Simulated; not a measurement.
# Quasiparticle gap of AlN (honeycomb monolayer)

Wanted: the fundamental gap of AlN (honeycomb monolayer) with a many-body correction, and what it costs.

Calculated with an electronic-structure code; PBEsol, then G0W0 on it, plane waves, PAW.

**1. The starting structure**

The cell holds 2 atoms: 1 Al and 1 N. Cell: a = 3.110 Å, b = 3.110 Å, c = 23.200 Å, α = 90.0°, β = 90.0°, γ = 120.0°. Vacuum lies along c.

The structure was relaxed with PBEsol-D3(BJ). The runs that relaxed it are not among those shown. The Coulomb interaction is cut off across the vacuum.

**2. The PBEsol band structure**

The cheap functional maps the bands first; the places of the edges decide which points the dearer methods must see.

This step: DFT, PBEsol, plane waves, PAW; PAW set soft_1.

File input.yaml:

```yaml
crystal:
  lattice:
    - [3.1095289585, 0.0, 0.0]
    - [-1.5547644792, 2.6929310718, 0.0]
    - [0.0, 0.0, 23.2]
  atoms:
    - { symbol: Al, position: [0.3333333333, 0.6666666667, 0.5] }
    - { symbol: "N", position: [0.6666666667, 0.3333333333, 0.5] }
  periodic: [true, true, false]
kpoints:
  mp_grid: { grid: [9, 9, 1] }
  band_path:
    path:
      - [0, 0, 0]
      - [0.5, 0, 0]
      - [0.3333333333333, 0.3333333333333, 0]
      - [0, 0, 0]
    npoints: 10
hamiltonian:
  xc: pbesol
  pseudopotentials: { kind: paw, paw: { folder: soft_1 }, xc_functional: pbe }
scf:
  occupations: { method: fermi_dirac, width: 0.02 }
  n_extra_bands: 4
output:
  eigenvalues: true
  write_density: true
  write_potential: true
  elf: true
  volumetric_format: npy
```

Run with:

```
$ dft run input.yaml --threads 8 --pin off --max-ram 17510MiB --backend cpu --events-out ev --progress --plain --runs-dir out
```

Numbers of over 12 decimals in the logs are rounded to 6 here.

Log:

```text
scf.n_extra_bands = 4 over 4 filled bands (N_el = 8.0): the run solves 8 bands
Engine: dft, aarch64-unknown-linux-gnu
Pseudopotentials: kind: paw
Pseudopotential: Al, paw, valence charge 3, recommended cutoff 420 eV (normal), soft_1/Al.paw
Pseudopotential: N, paw, valence charge 5, recommended cutoff 420 eV (normal), soft_1/N.paw
Functional definition: PBEsol
  exchange = pbesol_x
  correlation = pbesol_c
Crystal: 2 atoms, lattice volume = 194.271 Å³
Basis set: ecut = 420 eV, 3761 PW (Γ)
Bands: 8, of which v1, the nominal top of the filled ones, is band 4 counted from 1 (3 counted from 0)
Symmetry: 12 space group operations
Space group: P-6m2 (ITA 187), of the structure as read, at distance tolerance 5.8e-5 Å
k-points: 12 of 81 (time reversal used)
Non-local potential: Al, projectors of the file, l = 0: 2, l = 1: 2, l = 2: 1
Non-local potential: N, projectors of the file, l = 0: 2, l = 1: 2, l = 2: 1
PAW form: soft (Blöchl's): semilocal exchange-correlation on the pseudo side does not see the compensation charge
PAW frozen core: Al, regenerated for the run's functional, and the local potential with it (the file was generated under x = pbe(κ = 0.804, μ = 0.219515), c = pbe(β = 0.066725))
PAW frozen core: N, regenerated for the run's functional, and the local potential with it (the file was generated under x = pbe(κ = 0.804, μ = 0.219515), c = pbe(β = 0.066725))
PAW one-centre angular grid: Al, 110 points (default); XC on 64 Gauss nodes
PAW one-centre angular grid: N, 110 points (default); XC on 64 Gauss nodes
Initial density: superposition of atomic densities (neutral atoms: chi_scale 0, normalization atom)
Initial wavefunctions: pseudopotential atomic-orbital guess
Functional: x = pbesol(κ = 0.804, μ = 0.123457), c = pbesol(β = 0.046)
SCF iter   1: F=—  HF=-908.533042 eV  |F-HF|=—  |Δ(HF+E_count)|=         —  Δρ=6.66e-2  dr2=1.21e1  ethr=3.10e-3  ⟨swp⟩=10.7  Hψ=1251  notcnv=0
preconditioner: auto → none  [insulator: Δε(μ)=6.087 eV  Ē_g=15.243 eV  σ=0.020 eV  W_gap=1.00  n_scr=10 (ndim 8)  ℏωp=7.5 eV  f_vac=0.744  D(μ)=0.00/eV (n_scr^D=0)  ε∞_Penn≈1.2]
SCF iter   2: F=—  HF=-905.676149 eV  |F-HF|=—  |Δ(HF+E_count)|=    2.86e0  Δρ=4.66e-2  dr2=3.23e0  ethr=3.10e-3  ⟨swp⟩=5.0  Hψ=439  notcnv=0
SCF iter   3: F=—  HF=-904.814217 eV  |F-HF|=—  |Δ(HF+E_count)|=   8.62e-1  Δρ=1.04e-2  dr2=1.55e-1  ethr=3.10e-3  ⟨swp⟩=3.3  Hψ=314  notcnv=0
SCF iter   4: F=—  HF=-904.772629 eV  |F-HF|=—  |Δ(HF+E_count)|=   4.16e-2  Δρ=2.48e-3  dr2=2.07e-2  ethr=1.93e-3  ⟨swp⟩=4.7  Hψ=280  notcnv=0
SCF iter   5: F=—  HF=-904.766659 eV  |F-HF|=—  |Δ(HF+E_count)|=   5.97e-3  Δρ=8.95e-4  dr2=2.69e-3  ethr=2.59e-4  ⟨swp⟩=3.4  Hψ=234  notcnv=0
SCF iter   6: F=—  HF=-904.765884 eV  |F-HF|=—  |Δ(HF+E_count)|=   7.75e-4  Δρ=8.73e-5  dr2=1.17e-5  ethr=3.36e-5  ⟨swp⟩=4.1  Hψ=216  notcnv=0
SCF iter   7: F=—  HF=-904.765881 eV  |F-HF|=—  |Δ(HF+E_count)|=   3.41e-6  Δρ=4.21e-5  dr2=4.96e-6  ethr=1.46e-7  ⟨swp⟩=3.2  Hψ=181  notcnv=0
SCF iter   8: F=-904.765879 eV  HF=-904.765879 eV  |F-HF|=3.19e-9  |Δ(HF+E_count)|=   1.23e-6  Δρ=1.50e-6  dr2=7.40e-9  ethr=1.25e-9  ⟨swp⟩=5.7  Hψ=792  notcnv=0
SCF 1 converged in 8 iterations: F = -904.765879 eV  dr2 = 7.40e-9
  greatest PAW one-centre occupation: 0.790 electrons in one spin orbital (limit 2), on the N atom at site 1 (counted from 0), in its partial waves of l = 0
NSCF: frozen V_eff on 31 k-points
WARN: The output density's exchange-correlation potential varies sharply where the density is thin. Do not read a vacuum level from v_tot or v_xc, or from such a field of the output density. On a cell that repeats whose density bears no net charge and no dipole along the vacuum's axis use v_es (v_loc + v_h of the components); under efield.dipole_correction with no amplitude use v_es + v_field, which holds any externa [...]
SCF converged after 8 iterations
Free energy (F): -904.765879 eV
Harris-Foulkes:  -904.765879 eV  (|F-HF|=3.19e-9)
Internal energy: -904.765879 eV  (E = F + TS)
E sigma→0 (E₀):  -904.765879 eV
Fermi energy:    -3.914756 eV
--- Per-component energies (eV) ---
  E_band       = -81.066770
  E_kinetic    = 153.027156
  E_local      = -3835.035439  (includes V_loc(G=0)·N_el)
  E_nonlocal   = 45.562270
  E_hartree    = 1841.862114
  E_xc         = -96.239936
  E_vxc        = -104.085465  (∫ρ·V_xc dr)
  E_paw        = -580.515707  (= ΣΔE_a)
  E_vpaw       = -24.263921  (= ΣTr[D̂ρ^β])
  E_aug_tail   = 0.000850  (compensation charges beyond the density's cutoff)
  E_ewald      = 1566.525575
  E_core_change = 0.047238  (= ΣΔE_core)
  E_smearing   = -0.000000  (= −TS)
  E_closure    = -0.000000  (closes the sum)
  Σ components = -904.765879   (vs F -904.765879, Δ=0.00e0)
--- Band table (eV; the first three rows and the last of 12) ---
  k-point 0: bands = ["-19.0815", "-7.7204", "-6.1062", "-6.1062", "-2.4254", "-0.3917 (-0.3990°)", "0.1947", "0.7033"]
  k-point 1: bands = ["-18.9464", "-7.5498", "-6.7548", "-6.2040", "-1.9874", "-0.1932 (-0.1986°)", "0.4799", "0.9187"]
  k-point 2: bands = ["-18.5747", "-8.0730", "-7.0669", "-6.4368", "-1.0715", "0.2874 (0.2862°)", "1.2708", "1.5223"]
  k-point 11: bands = ["-17.4474", "-9.2447", "-9.0762", "-5.4180", "0.6531", "2.7722", "2.8607", "3.7446"]
  ° read free of the cell's end (the report's vacuum.weakly_bound_levels)
```

Wall time 1.2 s (8 threads of Arm Neoverse V1, shared host); peak memory 0.47 GiB; 7.1 s of CPU time.

This step gave:

```
filled bands                    : 4
gap                             : 2.993 eV
valence top at                  : K
conduction bottom at            : Γ
least direct gap                : 3.681 eV
cell height                     : 23.2 Å
thickness between outer atoms   : 0 Å
ionisation potential (top face) : 5.418 eV
electron affinity (top face)    : 2.425 eV
```

The gap is indirect, with the least direct gap 0.69 eV higher.

The electronic bands at the labelled points (eV, zero at the top of the highest nominally filled band; v1 is the highest filled band, c1 the lowest empty one):

| point | v4 | v3 | v2 | v1 | c1 | c2 | c3 | c4 |
| --- | --- | --- | --- | --- | --- | --- | --- | --- |
| Γ | -13.66 | -2.30 | -0.69 | -0.69 | 2.99 | 5.03 | 5.61 | 6.12 |
| halfway | -13.04 | -3.00 | -1.49 | -1.08 | 4.61 | 5.81 | 6.95 | 7.14 |
| M | -12.23 | -4.87 | -1.43 | -0.30 | 5.33 | 6.19 | 8.40 | 9.71 |
| halfway | -12.14 | -4.58 | -2.35 | -0.17 | 5.63 | 7.21 | 8.63 | 9.33 |
| K | -12.03 | -3.83 | -3.66 | 0.00 | 6.07 | 8.19 | 8.28 | 9.16 |
| halfway | -12.86 | -3.26 | -1.52 | -1.25 | 5.10 | 5.94 | 7.41 | 7.48 |
| Γ | -13.66 | -2.30 | -0.69 | -0.69 | 2.99 | 5.03 | 5.61 | 6.12 |

The electronic bands as a text plot (rows in eV, shown from -8.0 to 6.1 only):

```
    5.8 |+++++  ++++++++++         ++++++++++++++++++++++  ++++++
    5.2 |+++++++    ++    +++++++++                 ++   ++++++++
    4.7 |         ++                                  +++
    4.1 |       ++                                       ++
    3.5 |   ++++                                           ++
    2.9 |+++                                                 ++++
    2.3 |
    1.7 |
    1.1 |
    0.5 |
   -0.1 |                   *******************
   -0.6 |*******      ******                   *****       ******
   -1.2 |   **  ***************                     *********
   -1.8 |     ****             ****               **  *****
   -2.4 |*****  **                 **          ***    ***  ******
   -3.0 |         **                 ***     **     **
   -3.6 |           **                  *****     **
   -4.2 |             **            *****  *******
   -4.8 |               ************
   -5.4 |
   -5.9 |
   -6.5 |
   -7.1 |
   -7.7 |
         Γ                   M           K                      Γ
```

Electrostatic potential energy in the ca plane at fractional y = 0.333, with atoms of N within 0.2 Å of it. With pseudopotentials it is smooth inside the atoms' cores, unlike the true potential.

Values in eV, 5 rows by 16 columns, each cell a mean:
```
  0   0   0   0   0   0   0  -5 -11   0   0   0   0   0   0   0
  0   0   0   0   0   0   0  -9 -15   0   0   0   0   0   0   0
  0   0   0   0   0   0   0  -6 -11   0   0   0   0   0   0   0
  0   0   0   0   0   0  -1  -6 -10  -2   0   0   0   0   0   0
  0   0   0   0   0   0  -1  -6 -10  -2   0   0   0   0   0   0
```
Columns run along c (16.0 Å, from fractional 0.16 to 0.84 of the cell; values clipped at the 3rd and 97th percentile), rows up along a (3.1 Å). Atoms in or near the plane, at fractional coordinates: N at (0.50, 0.67).

ELF in the ca plane at fractional y = 0.333, with atoms of N within 0.2 Å of it. It is the smooth field of the valence electrons, not physical close to the nuclei.

Values, 5 rows by 16 columns, each cell a mean:
```
0.00 0.00 0.00 0.00 0.00 0.03 0.28 0.73 0.78 0.48 0.08 0.00 0.00 0.00 0.00 0.00
0.00 0.00 0.00 0.00 0.00 0.05 0.36 0.69 0.51 0.55 0.12 0.01 0.00 0.00 0.00 0.00
0.00 0.00 0.00 0.00 0.00 0.03 0.29 0.73 0.78 0.48 0.08 0.00 0.00 0.00 0.00 0.00
0.00 0.00 0.00 0.00 0.00 0.01 0.11 0.38 0.44 0.21 0.02 0.00 0.00 0.00 0.00 0.00
0.00 0.00 0.00 0.00 0.00 0.01 0.10 0.37 0.43 0.20 0.02 0.00 0.00 0.00 0.00 0.00
```
Columns run along c (16.0 Å, from fractional 0.16 to 0.84 of the cell), rows up along a (3.1 Å). Atoms in or near the plane, at fractional coordinates: N at (0.50, 0.67).

**3. The quasiparticle correction**

G0W0 replaces the xc potential by the self-energy, built once from these orbitals. Only a window of levels is corrected, while the sums run over the empty bands that the input names. This step takes PAW set soft_1 files.

This step: G0W0 on PBEsol, plane waves, PAW; PAW set soft_1.

input.yaml, the sections that differ from step 2:

```yaml
kpoints:
  mp_grid: { grid: [6, 6, 1] }
scf:
  occupations: { method: fixed }
  convergence: { dr2_threshold: 1.0e-10 }
gw:
  n_empty_bands: 286
  ecut_chi: 75.0
  qp_bands: [v2, c2]
  qp_kpoints: band_edges
  screening: { model: contour_deformation }
# crystal, hamiltonian: as in step 2
# output: removed
```

Log:

```text
[...]
Crystal: 2 atoms, lattice volume = 194.271 Å³
Basis set: ecut = 420 eV, 3761 PW (Γ)
Bands: 8, of which v1, the nominal top of the filled ones, is band 4 counted from 1 (3 counted from 0)
[... 1 set-up line as in the run before ...]
[...]
k-points: 7 of 36 (time reversal used)
[...]
SCF iter   1: F=—  HF=-908.532734 eV  |F-HF|=—  |Δ(HF+E_count)|=         —  Δρ=6.67e-2  dr2=1.21e1  ethr=3.10e-3  ⟨swp⟩=6.4  Hψ=462  notcnv=0  defer=14
[...]
SCF iter  10: F=-904.765119 eV  HF=-904.765119 eV  |F-HF|=3.13e-11  |Δ(HF+E_count)|=  2.14e-10  Δρ=1.81e-7  dr2=5.86e-11  ethr=1.25e-12  ⟨swp⟩=9.3  Hψ=454  notcnv=0
SCF 1 converged in 10 iterations: F = -904.765119 eV  dr2 = 5.86e-11
[...]
NSCF: frozen V_eff on 7 k-points
G₀W₀ screening: q 1/7
[... further progress lines ...]
SCF converged after 10 iterations
Free energy (F): -904.765119 eV
[...]
Internal energy: -904.765119 eV  (E = F + TS)
E sigma→0 (E₀):  -904.765119 eV
Fermi energy:    -5.416814 eV
[...]
--- Band table (eV; the first three rows and the last of 7) ---
[...]
° read free of the cell's end (the report's vacuum.weakly_bound_levels)
--- G₀W₀: contour deformation, 6 samples at zero and on the imaginary axis and 3 off it, 36 q-points, 286 empty bands' worth ---
  eigenvalues of the whole cell's RPA ε∞ on this k-mesh (on a slab, of 1 + 4πα/V) = 1.1054, 1.4678, 1.4678; static W/v taken at q = 0 is 0.792363
  gw.qp_kpoints: band_edges: 7 of 7 stored k-points solved, in 1 pass; an edge of the gap read off the rows below is read off those points alone
    ik  band        ε_KS         Σx   Σc(E_QP)       V_xc       Z   E_QP_lin       E_QP  E_QP is
     0     3     -6.1047   -22.1607     3.1236   -17.7751  0.7711    -7.3945    -7.3667  root
     0     4     -6.1047   -22.1607     3.1236   -17.7751  0.7711    -7.3945    -7.3667  root
     0     5     -2.4249    -4.3997    -2.3096    -7.7543  0.8515    -1.3667    -1.3798  root
     0     6     -0.3914    -1.6664    -1.0737    -3.2698  0.9068     0.1408     0.1382  root
     1     3     -7.3421   -17.2776     2.8585   -12.8037  0.7566    -9.0284    -8.9575  root
     1     4     -6.3095   -22.0969     3.1627   -17.6370  0.7695    -7.6370    -7.6066  root
     1     5     -1.5615    -4.2195    -2.2229    -7.4821  0.8500    -0.5079    -0.5218  root
     1     6      0.0328    -2.3125    -1.3397    -4.3410  0.8881     0.7271     0.7216  root
     2     3     -6.6785   -22.0203     3.2438   -17.4214  0.7666    -8.0686    -8.0335  root
     2     4     -6.3856   -18.0628     2.6615   -13.8971  0.7657    -7.9396    -7.8898  root
     2     5     -0.0090    -4.1060    -2.6406    -7.9043  0.8372     1.1703     1.1487  root
     2     6      0.4416    -4.5819    -2.6090    -8.4127  0.8276     1.6893     1.6634  root
     3     3     -6.8465   -21.9963     3.2822   -17.3354  0.7653    -8.2623    -8.2252  root
     3     4     -5.7162   -19.1125     2.6352   -15.0799  0.7681    -7.1520    -7.1136  root
     3     5     -0.0893    -3.7490    -2.9579    -7.9106  0.8321     1.1376     1.1143  root
     3     6      0.7761    -5.2606    -3.3479   -10.0443  0.8217     2.2479     2.2120  root
     4     3     -6.9347   -21.6740     3.2423   -17.0528  0.7647    -8.3520    -8.3137  root
     4     4     -6.6657   -17.7631     2.7045   -13.5164  0.7636    -8.2635    -8.2078  root
     4     5     -0.3190    -3.7844    -2.3642    -7.2123  0.8443     0.7619     0.7447  root
     4     6      0.5249    -4.1184    -2.2120    -7.4274  0.8400     1.6413     1.6218  root
     5     3     -7.6627   -21.2621     3.3642   -16.4483  0.7575    -9.1604    -9.1123  root
     5     4     -5.7621   -18.9324     2.6111   -14.9157  0.7685    -7.2069    -7.1678  root
     5     5      0.3317    -4.1873    -2.9939    -8.4285  0.8242     1.6056     1.5788  root
     5     6      1.4278    -4.5334    -3.0533    -8.8609  0.8145     2.7371     2.7019  root
     6     3     -9.0750   -20.3524     3.7107   -15.1012  0.7373   -10.6940   -10.6155  root
     6     4     -5.4168   -19.5313     2.6030   -15.5873  0.7691    -6.7912    -6.7579  root
     6     5      0.6535    -3.9536    -3.2974    -8.5062  0.8161     1.9369     1.9087  root
     6     6      2.7730    -5.2223    -3.7289   -10.3009  0.7669     4.1898     4.1227  root
```

It took 27 s on 8 threads; peak memory 2.7 GiB; 3.4 min of CPU time.

Numbers from this step:

```
bands summed                                 : 290
plane waves in the screening matrix          : 273
q-points in the mesh                         : 36
G0W0 gap on the mesh                         : 5.378 eV
k of the valence top                         : 0.3333, 0.3333, 0
k of the conduction bottom                   : 0, 0, 0
starting gap on the mesh                     : 2.992 eV
Z at the valence top                         : 0.7691
Z at the conduction bottom                   : 0.8515
least direct G0W0 gap on the computed points : 5.987 eV
```

The gap on the mesh goes from 2.99 eV to 5.38 eV, a correction of +2.39 eV. Between the two edge states, bare exchange in place of the xc potential would open the gap by 7.30 eV, and correlation takes back 4.91 eV.

Limits: finite bands, cutoff and mesh; coarse mesh for a sheet. v1 is the top filled band, c1 the lowest empty one. The levels before and after the correction (eV, zero at the valence-band top of each column):

|  | conduction bottom | valence top |
| --- | --- | --- |
| Kohn-Sham | 2.99 | 0.00 |
| G0W0 | 5.38 | 0.00 |

|  | level | occupation | energy (eV) |
| --- | --- | --- | --- |
| Kohn-Sham | Γ v2-v1 | 2 | -0.688 |
| Kohn-Sham | Γ c1 | 0 | 2.992 |
| Kohn-Sham | Γ c2 | 0 | 5.025 |
| Kohn-Sham | (0.333 0.333 0) v2 | 2 | -3.658 |
| Kohn-Sham | (0.333 0.333 0) v1 | 2 | 0.000 |
| Kohn-Sham | (0.333 0.333 0) c1 | 0 | 6.070 |
| Kohn-Sham | (0.333 0.333 0) c2 | 0 | 8.190 |
| G0W0 | Γ v2-v1 | 2 | -0.609 |
| G0W0 | Γ c1 | 0 | 5.378 |
| G0W0 | Γ c2 | 0 | 6.896 |
| G0W0 | (0.333 0.333 0) v2 | 2 | -3.858 |
| G0W0 | (0.333 0.333 0) v1 | 2 | 0.000 |
| G0W0 | (0.333 0.333 0) c1 | 0 | 8.667 |
| G0W0 | (0.333 0.333 0) c2 | 0 | 10.881 |

How the two edges are built up, in eV (the quasiparticle level is the starting level plus Σx plus Σc less Vxc):

| run | edge | start | Σx | Σc | Vxc | Z | QP |
| --- | --- | --- | --- | --- | --- | --- | --- |
| G0W0 | valence top | -5.42 | -19.53 | 2.60 | -15.59 | 0.77 | -6.76 |
| G0W0 | conduction bottom | -2.42 | -4.40 | -2.31 | -7.75 | 0.85 | -1.38 |

**4. Summary of results**

| Item | Value |
| --- | --- |
| PBEsol gap | 2.99 eV, indirect |
| G0W0 gap on the mesh | 5.38 eV, from k = (0.333, 0.333, 0.000) to k = Γ |
| GW settings | 6×6×1 mesh, 286 empty bands, screening to 75 eV, PAW set soft_1 files |
| known limits | not at the basis limit; coarse mesh for a sheet |

**Reading.** G0W0 changes the gap by +2.39 eV, from 2.99 eV to 5.38 eV on the mesh: the valence edge shifts by −1.34 eV and the conduction edge by +1.05 eV on the run's own scale; in a sheet such absolute shifts are far from their band limit. Z is 0.77 and 0.85 at the edges, as usual for well-defined quasiparticles. The GW step took 27 s, about 23 times the 1.2 s of the PBEsol step. The run is at finite bands, cutoff and mesh; with a second rung (119 bands and 41 eV gave 5.14 eV, 290 bands and 75 eV 5.38 eV), a line in one over the bands estimates the limit at 5.54 eV on this mesh. The mesh in the plane is coarse for a sheet; gap and any exciton binding can still move on denser ones.

[Paths, hosts, dates, memory and timing lines, banners, echoed tables and standing remarks are left out of the program output.]

[Logs are printed without paths, hosts, clocks, repeated set-up lines and the standing remarks that a program may print on its own settings, such as how far it seeks lower states.]

[Runs of the session that timed out or met a known fault of the program may be left out.]

[Cells called generated may have been cut or substituted from an entry of the Crystallography Open Database or the Materials Project.]

[Hosts, paths, dates, database ids (printed as entryN), source tags and the programs' standing remarks are cut or masked in the printed files.]
